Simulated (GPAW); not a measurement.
# 1T-PdTe2 monolayer: simulated STM images, part 2 of 2

What would a tunnelling microscope show on 1T-PdTe2 monolayer?

GPAW 26.7.0; GPAW, PAW setups; layer in a repeated cell with vacuum, relaxation of atoms and in-plane cell (the session's first sound run).

So far. Step 2 (Relaxing the atoms): The relaxation lowered the energy of the cell by 0.0956 eV (energies extrapolated to zero smearing; the optimiser's log prints free energies). The largest force left on a free atom is 0.0048 eV/Å.

## 3. The slab's potential (continued)

Level of this step: GPAW, PAW setups; slab in vacuum (GPAW).

Tip height over the top atom over a1 and a2. Sample bias 2 V, constant current at the mean current 4.0 Å over the top atom.

Ten even steps from '0' (3.84 Å) to '9' (4.17 Å):
```
12234556666665543221
22345567777765543222
23456778888776543222
34567889998876543222
45578899998875543223
45678999998765432223
56789999998765432234
56789999987654322234
56789999876543211234
56788888765432111234
56778877654321001234
56677766543210001234
55566555432100001234
45555544321000001234
44444433211000011233
33333322211111112223
22222222222222222222
22222223333333332222
11222334444444433222
11223445555555443221
```
Columns: a1 from 0 to 0.95; rows upwards: a2 from 0 to 0.95.

Local density of states summed over the bias window over a1 and a2. Sample bias 2 V, constant height 4.0 Å over the top atom.

Ten even steps from '_' (2.22 × 1e-5 arbitrary) to '@' (4.59 × 1e-5 arbitrary):
```
__....::----==++++++++++++==----::....__
....::----==++**********++==----::......
..::--==++****########****++==--::......
::----++**##%%%%%%%%%%##**++----::......
::--==**##%%@@@@@@@@%%##**==--::........
--==++**%%@@@@@@@@@@%%**++==--::......::
--++**##%%@@@@@@@@%%##**++--::........::
==++**##%%@@@@@@%%##**++==--::......::--
==++**##%%@@@@%%##**++==--::..____..::--
==++**##%%%%%%##**++==--::..______..::--
==++****####****++==--::..________..::--
==++++******++++==--::..__________..::--
--====++++====----::..____________..::--
------==------::::..______________..::::
::--------::::....________________....::
::::::::::........______________........
........................................
................::::::::::::::..........
____........::::------------::::........
____....::::----==========----::::....__
```
Columns: a1 from 0 to 0.95; rows upwards: a2 from 0 to 0.95.

The potential is flat to 1.4e-5 eV/Å where it is read, so the vacuum is wide enough.

## 4. A changed run

One more run, with changed settings.

Input file run.py:

```python
import json
import numpy as np
from ase import Atoms
from gpaw import GPAW

slab = Atoms(
    ['Te', 'Pd', 'Te'],
    positions=[
        [2.00882, 1.15979, 8.00000],
        [-0.00000, -0.00000, 9.38036],
        [-0.00000, 2.31959, 10.76072]],
    cell=[[4.01765, 0.0, 0.0], [-2.00882, 3.47938, 0.0], [0.0, 0.0, 18.7607]],
    pbc=[True, True, False])

slab.calc = GPAW(mode='fd', h=0.4, xc='PBE', kpts={'size': (9, 9, 1), 'gamma': True},
                 occupations={'name': 'fermi-dirac', 'width': 0.05}, nbands='160%',
                 convergence={'density': 1e-05}, maxiter=100,
                 poissonsolver={'dipolelayer': 'xy'},
                 symmetry={'tolerance': 1e-3}, txt='slab.txt')
result = {}
energy = slab.get_potential_energy()
fermi = slab.calc.get_fermi_level()
v = slab.calc.get_electrostatic_potential().mean((0, 1)) - fermi
n = slab.calc.get_pseudo_density().mean((0, 1))
L = slab.cell[2, 2]
z = np.arange(len(v)) * L / len(v)
low, high = slab.positions[:, 2].min(), slab.positions[:, 2].max()
below, above = np.interp([low - 5.8, high + 5.8], z, v)
slopes = [np.interp(x, z, np.gradient(v, z)) for x in (low - 5.8, high + 5.8)]
eps = np.array([[slab.calc.get_eigenvalues(k, s) for k in range(len(slab.calc.get_ibz_k_points()))]
                for s in range(slab.calc.get_number_of_spins())]) - fermi
top, bottom = eps[eps < 0].max(), eps[eps > 0].min()
dipole = slab.get_dipole_moment()[2]
print(f'energy {energy:.4f} eV, Fermi level {fermi:.4f} eV, dipole {dipole:.5f} e A')
print(f'potential 5.8 A off the faces, from the Fermi level: lower {below:.4f} eV, upper {above:.4f} eV')
print(f'slope of the potential there: lower {slopes[0]:.5f}, upper {slopes[1]:.5f} eV/A')
print(f'nearest levels on the mesh: {top:.4f} and {bottom:.4f} eV')
print('magnetic moment', round(slab.get_magnetic_moment(), 3))
result.update(energy=energy, fermi=fermi, dipole=dipole, below=below, above=above, slopes=slopes, edges=[top, bottom],
              z=z.tolist(), v=v.tolist(), n=n.tolist(), positions=slab.positions.tolist(),
              forces=slab.get_forces(apply_constraint=False).tolist(), moments=slab.get_magnetic_moments().tolist())
json.dump(result, open('result.json', 'w'))
```

Started as:

```sh
$ OMP_NUM_THREADS=1 OPENBLAS_NUM_THREADS=1 python run.py
```

The log of the run:

```text
energy -10.5552 eV, Fermi level -4.5814 eV, dipole 0.00029 e A
potential 5.8 A off the faces, from the Fermi level: lower 4.5828 eV, upper 4.5798 eV
slope of the potential there: lower -0.00004, upper 0.00004 eV/A
nearest levels on the mesh: -0.1288 and 0.2272 eV
magnetic moment 0.0
```

It took 11 s on 1 thread of Arm Neoverse V2, shared host; peak memory 0.14 GiB.

The run finished. A setting was moved off its sound value on purpose, so it serves as a test and not as the result.

The fault put into the input: a grid far too coarse (mode = "fd" and h = 0.4).

The two runs compared:

| quantity | this run | sound run | difference |
| --- | --- | --- | --- |
| upper work function (eV) | 4.5798 | 4.5310 | 0.0488 |
| lower work function (eV) | 4.5828 | 4.5340 | 0.0489 |

One result that differs is the upper work function, 4.58 eV against 4.53 eV.

## 5. Summary of results

| Item | Value |
| --- | --- |
| work function, both faces | 4.53 eV |
| dipole along the normal | -2.4e-4 e Å, near the numerical noise |
| corrugation at -1.5 V | 0.288 Å |
| corrugation at 2 V | 0.326 Å |

In words: The tip height varies by 0.29 to 0.33 Å over the cell, much the same at every bias tried. Negative sample bias images filled states, positive bias empty ones. The images are of Tersoff-Hamann type: an s-wave tip, no tip-sample forces, heights closer than in a microscope. The small printed dipole stands for a step of 3.1 meV from the lower to the upper face, and the probes find -3.0 meV; values this small are near the numerical noise of both. The layer's cell and atoms come from the relaxation; spin-orbit coupling and temperature are left out.

[Logs are printed without paths, hosts, clocks, repeated set-up lines and the standing remarks that a program may print on its own settings, such as how far it seeks lower states.]

[Hosts, paths, dates, database ids (printed as entryN), source tags and the programs' standing remarks are cut or masked in the printed files.]
